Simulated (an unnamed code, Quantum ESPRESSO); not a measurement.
# InAu in the L10 ordering: electron–phonon coupling with Quantum ESPRESSO

Aim: mode couplings and λ of InAu in the L10 ordering by double-delta sums in Quantum ESPRESSO. The first relaxation steps of the session are not shown, so no cell shown is the starting entry, unless a step says so.

Main program and level: the unnamed code and Quantum ESPRESSO 7.5; DFT PBE, scalar-relativistic, plane waves, PAW, in the first sound run; inputs show where later runs differ.

The structure was built from a prototype and need not be the compound's stable phase.

**1. The cell after earlier relaxation steps**

It takes space group P4/mmm (No. 123, tetragonal). The conventional cell has a = 3.456 Å, b = 3.456 Å, c = 3.620 Å, α = 90.00°, β = 90.00°, γ = 90.00°. Nearest to Au lie 8 In at 3.04 Å. In has 8 Au at 3.04 Å nearest. Farther neighbours are not listed.

As a file:

```cif
data_structure
_symmetry_space_group_name_H-M 'P 1'
_symmetry_Int_Tables_number 1
_cell_length_a 3.4561
_cell_length_b 3.4561
_cell_length_c 3.6202
_cell_angle_alpha 90.000
_cell_angle_beta 90.000
_cell_angle_gamma 90.000
_cell_volume 43.24
loop_
_atom_site_label
_atom_site_type_symbol
_atom_site_fract_x
_atom_site_fract_y
_atom_site_fract_z
_atom_site_occupancy
Au1 Au 0.00000 0.00000 0.00000 1
In2 In 0.50000 0.50000 0.50000 1
```

**2. Tight relaxation**

Residual forces and stress shift phonon frequencies, so the cell is relaxed again, with tight thresholds and the mesh and smearing of this input. Earlier relaxation steps are not shown.

input.yaml

```yaml
crystal:
  lattice:
    - [3.4560581317, 0.0, 0.0]
    - [0.0, 3.4560581317, 0.0]
    - [0.0, 0.0, 3.6201877023]
  atoms:
    - { symbol: Au, position: [0.0, 0.0, 0.0] }
    - { symbol: In, position: [0.5, 0.5, 0.5] }
kpoints:
  mp_grid: { grid: [10, 10, 8] }
hamiltonian:
  xc: pbe
scf:
  occupations: { method: methfessel_paxton, width: 0.2 }
output:
  forces: true
  stress: true
  eigenvalues: true
relax:
  adjacent_minimum: "off"
  f_tol: 0.001
  max_steps: 60
  cell: { stress_tol: 0.01 }
```

Started as:

```
dft run input.yaml --threads 4 --pin off --max-ram 8192MiB --backend cpu --events-out ev --progress --plain --runs-dir out
```

Numbers of over 12 decimals in the logs are rounded to 6 here.

The program printed:

```text
[the first part of the log is left out]
  E_hartree    = 1284.979972
  E_xc         = -443.734313
  E_vxc        = -374.911943  (∫ρ·V_xc dr)
  E_paw        = -13860.346433  (= ΣΔE_a)
  E_vpaw       = -663.369498  (= ΣTr[D̂ρ^β])
  E_aug_tail   = 0.001421  (compensation charges beyond the density's cutoff)
  E_ewald      = -3897.521157
  E_smearing   = 0.000968  (= −TS)
  E_closure    = 0.000000  (closes the sum)
  Σ components = -18747.385215   (vs F -18747.385215, Δ=0.00e0)
--- Forces (eV/Å), atoms counted from 1 ---
  atom   1  Au     0.00000000     0.00000000     0.00000000
  atom   2  In     0.00000000     0.00000000     0.00000000
  max |Σ_I F_I| component: 1.26e-28 eV/Å
--- Stress (GPa, compression-positive) ---
       -0.000523       0.000000       0.000000
        0.000000      -0.000523       0.000000
        0.000000       0.000000       0.000049
  P = ⅓ Tr σ = -0.0003 GPa (-0.003 kbar)
--- Band table (eV; the first three rows and the last of 105) ---
  k-point 0: bands = ["-91.2488", "-42.6920", "-42.6798", "-42.6798", "-0.4063", "-0.3681", "-0.1629", "-0.1629", "-0.1467", "4.6651", "9.4747", "9.5253", "10.6082", "10.6082", "10.6918", "16.7660", "17.8240", "17.8240", "18.7666", "23.3266"]
  k-point 1: bands = ["-91.2488", "-42.6929", "-42.6797", "-42.6797", "-0.4027", "-0.3443", "-0.1689", "-0.1689", "-0.1446", "4.8730", "9.4782", "9.5539", "10.5122", "10.5122", "10.6870", "15.0699", "18.1812", "18.1812", "20.1512", "23.6165"]
  k-point 2: bands = ["-91.2488", "-42.6951", "-42.6796", "-42.6796", "-0.3940", "-0.2869", "-0.1834", "-0.1834", "-0.1394", "5.4896", "9.4869", "9.5315", "10.2990", "10.2990", "10.6755", "12.9451", "19.1713", "19.1713", "21.2477", "23.4013"]
  k-point 104: bands = ["-91.2484", "-42.6963", "-42.6898", "-42.6898", "-0.3263", "-0.3049", "-0.3049", "-0.0503", "-0.0236", "8.9174", "8.9483", "8.9483", "11.0512", "11.1999", "13.0778", "15.3438", "16.8592", "16.8592", "16.9528", "17.4307"]
--- Relaxed structure (3 steps of the walk, 3 accepted, 1 SCFs on fresh bases) ---
  F+E_penalty+E_count = -18747.38521548 eV   max|allowed force component| = 6.311e-29 eV/Å   (the final SCF, on the basis selected at the relaxed cell)
  cell:  # Å, volume = 43.2240 Å³
    - [3.457240, 0, 0.0]
    - [0, 3.457240, 0.0]
    - [0.0, 0.0, 3.616314]
  atoms:
    - { symbol: Au, position: [0.0, 0, 0.0] }
    - { symbol: In, position: [0.500000, 0.500000, 0.500000] }
```

Wall time 4 s (4 threads of Arm Neoverse V2, shared host); peak memory 0.42 GiB.

Step by step:

| step | energy less that of the first step (eV) | largest force component (eV/Å) | pressure (GPa) | volume (Å³) |
| --- | --- | --- | --- | --- |
| 1 | 0.0000 | 0.0000 | -0.02 | 43.24 |
| 2 | 0.0000 | 0.0000 | 0.01 | 43.22 |
| 3 | 0.0000 | 0.0000 | 0.00 | 43.22 |
| 4 | 0.0000 | 0.0000 | 0.00 | 43.22 |

The log counts 1 steps on a newly chosen plane-wave basis, not all of them marked here; energy and pressure can jump at such steps.

| conventional cell, symmetrised | before | after | change |
| --- | --- | --- | --- |
| a (Å) | 3.456 | 3.457 | +0.0 % |
| b (Å) | 3.456 | 3.457 | +0.0 % |
| c (Å) | 3.620 | 3.616 | -0.1 % |
| volume (Å³/atom) | 21.62 | 21.61 | -0.0 % |

The relaxed structure:

```xyz
2
Lattice="3.4572 0.0000 0.0000 0.0000 3.4572 0.0000 0.0000 0.0000 3.6163" Properties=species:S:1:pos:R:3 pbc="T T T"
Au    0.0000    0.0000    0.0000
In    1.7286    1.7286    1.8082
```

This step gave:

* pressure: -3.32e-4 GPa
* volume per atom: 21.61 Å³
* metallic on mesh: yes
* gap on the k-mesh: 0 eV

The largest force is now zero by symmetry and the largest stress component 5.2e-4 GPa.

**3. Ground state with pw.x**

ph.x needs a tightly converged ground state on the same k mesh; the cell is that of the step before.

This step: DFT PBE, scalar-relativistic, plane waves, GBRV ultrasoft pseudopotentials (Quantum ESPRESSO 7.5).

pw.in

```
&CONTROL
  calculation = 'scf'
  prefix      = 'x'
  outdir      = './tmp'
  pseudo_dir  = './pseudo'
  tprnfor     = .true.
  tstress     = .true.
/
&SYSTEM
  ibrav       = 6
  celldm(1)   = 6.53323696
  celldm(3)   = 1.04601194
  nat         = 2
  ntyp        = 2
  ecutwfc     = 45.0
  ecutrho     = 360.0
  occupations = 'smearing'
  smearing    = 'mp'
  degauss     = 0.01469973
  nbnd        = 22
/
&ELECTRONS
  conv_thr    = 1.0d-11
  mixing_beta = 0.5
/
ATOMIC_SPECIES
 Au    196.9666  Au.upf
 In    114.8180  In.upf
ATOMIC_POSITIONS crystal
 Au     0.000000000   0.000000000   0.000000000
 In     0.500000000   0.500000000   0.500000000
K_POINTS automatic
 6 6 6 0 0 0
```

Started as:

```
OMP_NUM_THREADS=1 mpirun -n 4 pw.x -nk 4 -in pw.in > pw.x.log
```

The program printed:

```text
Program PWSCF v.7.5

     This program is part of the open-source Quantum ESPRESSO suite
     for quantum simulation of materials; please cite
         "P. Giannozzi et al., J. Phys.:Condens. Matter 21 395502 (2009);
         "P. Giannozzi et al., J. Phys.:Condens. Matter 29 465901 (2017);
         "P. Giannozzi et al., J. Chem. Phys. 152 154105 (2020);
     in publications or presentations arising from this work. More details at

     G-vector sticks info
     --------------------
     sticks:   dense  smooth     PW     G-vecs:    dense   smooth      PW
     Sum        1225     609    193                33705    11877    2097

     Using Slab Decomposition

     bravais-lattice index     =            6
     lattice parameter (alat)  =       6.5332  a.u.
     unit-cell volume          =     291.6902 (a.u.)^3
     number of atoms/cell      =            2
     number of atomic types    =            2
     number of electrons       =        24.00
     number of Kohn-Sham states=           22
     kinetic-energy cutoff     =      45.0000  Ry
     charge density cutoff     =     360.0000  Ry
     scf convergence threshold =      1.0E-11
     mixing beta               =       0.5000
     number of iterations used =            8  plain     mixing
     Exchange-correlation=  SLA  PW   PBX  PBC
                           (   1   4   3   4   0   0   0)

     celldm(1)=   6.533237  celldm(2)=   0.000000  celldm(3)=   1.046012
     celldm(4)=   0.000000  celldm(5)=   0.000000  celldm(6)=   0.000000

     crystal axes: (cart. coord. in units of alat)
               a(1) = (   1.000000   0.000000   0.000000 )
               a(2) = (   0.000000   1.000000   0.000000 )
               a(3) = (   0.000000   0.000000   1.046012 )

     reciprocal axes: (cart. coord. in units 2 pi/alat)
               b(1) = (  1.000000  0.000000  0.000000 )
               b(2) = (  0.000000  1.000000  0.000000 )
               b(3) = (  0.000000  0.000000  0.956012 )

     PseudoPot. # 1 for Au read from file:
     ./pseudo/Au.upf
     Pseudo is Ultrasoft + core correction, Zval = 11.0
     Using radial grid of  985 points,  7 beta functions with:
                l(1) =   0
                l(2) =   0
                l(3) =   1
                l(4) =   1
                l(5) =   2
                l(6) =   2
                l(7) =   3
     Q(r) pseudized with  6 coefficients,  rinner =    1.900   1.900   1.900
                                                       1.900   1.900   1.900
                                                       1.900

     PseudoPot. # 2 for In read from file:
     ./pseudo/In.upf
     Pseudo is Ultrasoft + core correction, Zval = 13.0
     Using radial grid of  889 points,  6 beta functions with:
                l(1) =   0
                l(2) =   0
                l(3) =   1
                l(4) =   1
                l(5) =   2
                l(6) =   2
     Q(r) pseudized with  6 coefficients,  rinner =    1.400   1.400   1.400
                                                       1.400   1.400

     atomic species   valence    mass     pseudopotential
     Au               11.00   196.96660     Au( 1.00)
     In               13.00   114.81800     In( 1.00)

     16 Sym. Ops., with inversion, found

   Cartesian axes

     site n.     atom                  positions (alat units)
         1        Au     tau(   1) = (   0.0000000   0.0000000   0.0000000  )
         2        In     tau(   2) = (   0.5000000   0.5000000   0.5230060  )

     number of k points=    40  Methfessel-Paxton smearing, width (Ry)=  0.0147
                       cart. coord. in units 2pi/alat
        k(    1) = (   0.0000000   0.0000000   0.0000000), wk =   0.0092593
        k(    2) = (   0.0000000   0.0000000   0.1593353), wk =   0.0185185
        k(    3) = (   0.0000000   0.0000000   0.3186707), wk =   0.0185185
        k(    4) = (   0.0000000   0.0000000  -0.4780060), wk =   0.0092593
        k(    5) = (   0.0000000   0.1666667   0.0000000), wk =   0.0370370
        k(    6) = (   0.0000000   0.1666667   0.1593353), wk =   0.0740741
        k(    7) = (   0.0000000   0.1666667   0.3186707), wk =   0.0740741
        k(    8) = (   0.0000000   0.1666667  -0.4780060), wk =   0.0370370
        k(    9) = (   0.0000000   0.3333333   0.0000000), wk =   0.0370370
        k(   10) = (   0.0000000   0.3333333   0.1593353), wk =   0.0740741
        k(   11) = (   0.0000000   0.3333333   0.3186707), wk =   0.0740741
        k(   12) = (   0.0000000   0.3333333  -0.4780060), wk =   0.0370370
        k(   13) = (   0.0000000  -0.5000000   0.0000000), wk =   0.0185185
        k(   14) = (   0.0000000  -0.5000000   0.1593353), wk =   0.0370370
        k(   15) = (   0.0000000  -0.5000000   0.3186707), wk =   0.0370370
        k(   16) = (   0.0000000  -0.5000000  -0.4780060), wk =   0.0185185
[...]
k(   33) = (   0.3333333  -0.5000000   0.0000000), wk =   0.0370370
        k(   34) = (   0.3333333  -0.5000000   0.1593353), wk =   0.0740741
        k(   35) = (   0.3333333  -0.5000000   0.3186707), wk =   0.0740741
        k(   36) = (   0.3333333  -0.5000000  -0.4780060), wk =   0.0370370
        k(   37) = (  -0.5000000  -0.5000000   0.0000000), wk =   0.0092593
        k(   38) = (  -0.5000000  -0.5000000   0.1593353), wk =   0.0185185
        k(   39) = (  -0.5000000  -0.5000000   0.3186707), wk =   0.0185185
        k(   40) = (  -0.5000000  -0.5000000  -0.4780060), wk =   0.0092593

     Dense  grid:    33705 G-vectors     FFT dimensions: (  40,  40,  45)

     Smooth grid:    11877 G-vectors     FFT dimensions: (  27,  27,  30)

     Initial potential from superposition of free atoms

     starting charge      22.4999, renormalised to      24.0000
     Starting wfcs are   18 randomized atomic wfcs +    4 random wfcs

     Self-consistent Calculation

     iteration #  1     ecut=    45.00 Ry     beta= 0.50
     Davidson diagonalization with overlap
     ethr =  1.00E-02,  avg # of iterations =  6.4

     total energy              =    -247.78732973 Ry
     estimated scf accuracy    <       2.13077667 Ry

     iteration #  2     ecut=    45.00 Ry     beta= 0.50
     Davidson diagonalization with overlap
     ethr =  8.88E-03,  avg # of iterations =  2.0

     total energy              =    -248.39497509 Ry
     estimated scf accuracy    <       0.40924090 Ry

     iteration #  3     ecut=    45.00 Ry     beta= 0.50
     Davidson diagonalization with overlap
     ethr =  1.71E-03,  avg # of iterations =  2.1

     total energy              =    -248.47951392 Ry
[...]
Davidson diagonalization with overlap
     ethr =  6.12E-12,  avg # of iterations =  2.2

     total energy              =    -248.48101963 Ry
     estimated scf accuracy    <          4.7E-11 Ry

     iteration # 12     ecut=    45.00 Ry     beta= 0.50
     Davidson diagonalization with overlap
     ethr =  1.97E-13,  avg # of iterations =  4.3

     End of self-consistent calculation

          k = 0.0000 0.0000 0.0000 (  1455 PWs)   bands (ev):

    -2.3814  -2.3404  -2.1363  -2.1363  -2.1223   2.6894   7.4872   7.5413
     8.6188   8.6188   8.6982  14.7797  15.8329  15.8329  16.7828  21.3760
    21.7566  26.5144  27.0862  27.0862  27.7289  28.3569

          k = 0.0000 0.0000 0.1593 (  1471 PWs)   bands (ev):

    -2.3754  -2.3005  -2.1468  -2.1468  -2.1189   3.0578   7.4921   7.5811
     8.4578   8.4578   8.6893  12.3413  16.4586  16.4586  18.6253  21.6139
    22.6349  25.9899  26.0162  26.0988  26.0988  27.7528

          k = 0.0000 0.0000 0.3187 (  1466 PWs)   bands (ev):

    -2.3632  -2.2197  -2.1674  -2.1674  -2.1116   4.1381   7.2987   7.5019
     8.1720   8.1720   8.6714   9.9182  18.1137  18.1137  19.7293  21.3144
    22.9668  23.3475  23.3475  25.3431  26.5081  27.7602

          k = 0.0000 0.0000-0.4780 (  1502 PWs)   bands (ev):

    -2.3572  -2.1799  -2.1782  -2.1782  -2.1080   5.7896   5.7978   7.5069
     8.0432   8.0432   8.6624   9.2547  20.0736  20.0736  20.8914  20.9345
    20.9662  20.9662  21.1603  25.1230  27.7277  31.2709

          k = 0.0000 0.1667 0.0000 (  1474 PWs)   bands (ev):

    -2.3523  -2.3054  -2.1550  -2.1404  -2.1310   3.0902   7.5306   7.6206
     8.3940   8.5104   8.6104  13.0975  15.4885  16.5031  18.1238  21.4058
    23.7359  25.7599  25.8492  26.6686  26.8091  27.7092

          k = 0.0000 0.1667 0.1593 (  1484 PWs)   bands (ev):

    -2.3414  -2.2709  -2.1713  -2.1477  -2.1349   3.4525   7.5395   7.6945
     8.2083   8.4243   8.5841  12.8011  13.9230  17.0465  19.9581  22.3045
    22.9361  23.8106  25.7735  26.1626  27.3560  27.5831

          k = 0.0000 0.1667 0.3187 (  1479 PWs)   bands (ev):

    -2.3281  -2.2036  -2.1926  -2.1696  -2.1346   4.4931   7.2740   7.6793
     8.1554   8.2244   8.5781  10.3469  15.0858  18.5066  19.3227  21.1814
    23.3892  23.4830  24.7242  26.5384  27.6938  27.7618

          k = 0.0000 0.1667-0.4780 (  1486 PWs)   bands (ev):

    -2.3223  -2.2191  -2.1814  -2.1530  -2.1341   5.8046   6.2484   7.6731
     8.1289   8.3036   8.5785   9.2938  16.7362  17.2394  20.1007  21.2936
    21.4543  22.9323  24.7179  26.9799  27.7110  29.5057

          k = 0.0000 0.3333 0.0000 (  1482 PWs)   bands (ev):

[...]
22.7954  22.8206  23.8110  25.1972  27.7013  28.2901

          k = 0.0000 0.3333 0.1593 (  1485 PWs)   bands (ev):

[...]
22.8026  23.8044  24.2889  26.9380  27.6646  27.7933

          k = 0.0000 0.3333 0.3187 (  1482 PWs)   bands (ev):

[...]
23.3127  23.3167  26.3274  27.4297  27.5546  27.8263

          k = 0.0000 0.3333-0.4780 (  1474 PWs)   bands (ev):

[...]
22.6613  22.7204  26.6354  27.7663  27.8866  28.8789

          k = 0.0000-0.5000 0.0000 (  1478 PWs)   bands (ev):

[...]
20.3770  21.2351  21.3650  24.7965  27.7303  31.3343

          k = 0.0000-0.5000 0.1593 (  1488 PWs)   bands (ev):

[...]
21.6597  22.6435  23.7012  25.9101  27.7072  29.4281

          k = 0.0000-0.5000 0.3187 (  1494 PWs)   bands (ev):

[...]
22.6075  22.7337  26.3004  27.7133  28.1067  28.5171

          k = 0.0000-0.5000-0.4780 (  1488 PWs)   bands (ev):

[...]
22.4434  23.5333  25.8027  27.3376  27.6755  27.7802

          k = 0.1667 0.1667 0.0000 (  1474 PWs)   bands (ev):

[...]
k = 0.1667 0.1667 0.1593 (  1481 PWs)   bands (ev):

[...]
k = 0.1667 0.1667 0.3187 (  1484 PWs)   bands (ev):

[...]
k = 0.1667 0.1667-0.4780 (  1486 PWs)   bands (ev):

[...]
k = 0.1667 0.3333 0.0000 (  1488 PWs)   bands (ev):

[...]
k = 0.1667 0.3333 0.1593 (  1487 PWs)   bands (ev):

[...]
k = 0.1667 0.3333 0.3187 (  1490 PWs)   bands (ev):

[...]
k = 0.1667 0.3333-0.4780 (  1482 PWs)   bands (ev):

[...]
k = 0.1667-0.5000 0.0000 (  1510 PWs)   bands (ev):

[...]
k = 0.1667-0.5000 0.1593 (  1498 PWs)   bands (ev):

[...]
k = 0.1667-0.5000 0.3187 (  1490 PWs)   bands (ev):

[...]
k = 0.1667-0.5000-0.4780 (  1480 PWs)   bands (ev):

[...]
k = 0.3333 0.3333 0.0000 (  1504 PWs)   bands (ev):

[...]
k = 0.3333 0.3333 0.1593 (  1502 PWs)   bands (ev):

[...]
k = 0.3333 0.3333 0.3187 (  1492 PWs)   bands (ev):

[...]
k = 0.3333 0.3333-0.4780 (  1490 PWs)   bands (ev):

[...]
k = 0.3333-0.5000 0.0000 (  1508 PWs)   bands (ev):

[...]
k = 0.3333-0.5000 0.1593 (  1492 PWs)   bands (ev):

[...]
k = 0.3333-0.5000 0.3187 (  1486 PWs)   bands (ev):

[...]
k = 0.3333-0.5000-0.4780 (  1484 PWs)   bands (ev):

[...]
17.9227  18.1487  27.7284  32.0496  32.0743  32.6583

          k =-0.5000-0.5000 0.0000 (  1500 PWs)   bands (ev):

    -2.3537  -2.2271  -2.2271  -2.2129  -2.0036   6.0551   7.7812   8.2577
     8.2577   9.1783  10.1742  10.1742  11.8310  12.2062  19.4361  21.6413
    21.6413  22.6484  25.2640  26.8333  26.8333  27.7968

          k =-0.5000-0.5000 0.1593 (  1488 PWs)   bands (ev):

    -2.3408  -2.2401  -2.2401  -2.1657  -2.0026   6.2290   7.7565   7.7565
     8.0675   9.1834  11.0908  11.0908  11.9531  12.0086  18.0881  20.2133
    20.2133  20.2742  27.2986  27.8926  28.3464  28.3464

          k =-0.5000-0.5000 0.3187 (  1472 PWs)   bands (ev):

    -2.3150  -2.2659  -2.2659  -2.0713  -2.0009   6.6570   7.1777   7.1777
     8.7063   9.1937  11.4692  12.4776  12.9060  12.9060  16.4685  16.9921
    17.6989  17.6989  27.7258  31.3230  31.3231  31.4648

          k =-0.5000-0.5000-0.4780 (  1488 PWs)   bands (ev):

    -2.3025  -2.2791  -2.2791  -2.0240  -2.0002   6.9349   6.9667   6.9667
     9.0551   9.1988  11.0946  13.3586  14.9052  14.9052  14.9989  15.4292
    15.4292  15.9039  27.7319  32.7129  32.7212  32.7212

     the Fermi energy is    12.2662 ev

!    total energy              =    -248.48101963 Ry
     estimated scf accuracy    <          1.1E-12 Ry
     smearing contrib. (-TS)   =      -0.00052542 Ry
     internal energy E=F+TS    =    -248.48049421 Ry

     The total energy is F=E-TS. E is the sum of the following terms:
     one-electron contribution =     -28.47267378 Ry
     hartree contribution      =      38.64309846 Ry
     xc contribution           =    -100.00468502 Ry
     ewald contribution        =    -158.64623386 Ry

     convergence has been achieved in  12 iterations

     Forces acting on atoms (cartesian axes, Ry/au):

     atom    1 type  1   force =     0.00000000    0.00000000    0.00000000
     atom    2 type  2   force =     0.00000000    0.00000000    0.00000000

     Total force =     0.000000     Total SCF correction =     0.000000

     Computing stress (Cartesian axis) and pressure

          total   stress  (Ry/bohr**3)                   (kbar)     P=       -4.85
  -0.00003415   0.00000000   0.00000000           -5.02        0.00        0.00
   0.00000000  -0.00003415   0.00000000            0.00       -5.02        0.00
   0.00000000   0.00000000  -0.00003055            0.00        0.00       -4.49

     Writing all to output data dir ./tmp/x.save/ :
     XML data file, charge density, pseudopotentials, collected wavefunctions

   JOB DONE.
```

This step gave:

```yaml
pressure: -0.4843 GPa
```

With these potentials, mesh and smearing the cell is at -0.48 GPa.

(Part 1 of 6 ends here.)

[Logs are printed without paths, hosts, clocks, repeated set-up lines and the standing remarks that a program may print on its own settings, such as how far it seeks lower states.]

[Hosts, paths, dates, database ids (printed as entryN), source tags and the programs' standing remarks are cut or masked in the printed files.]
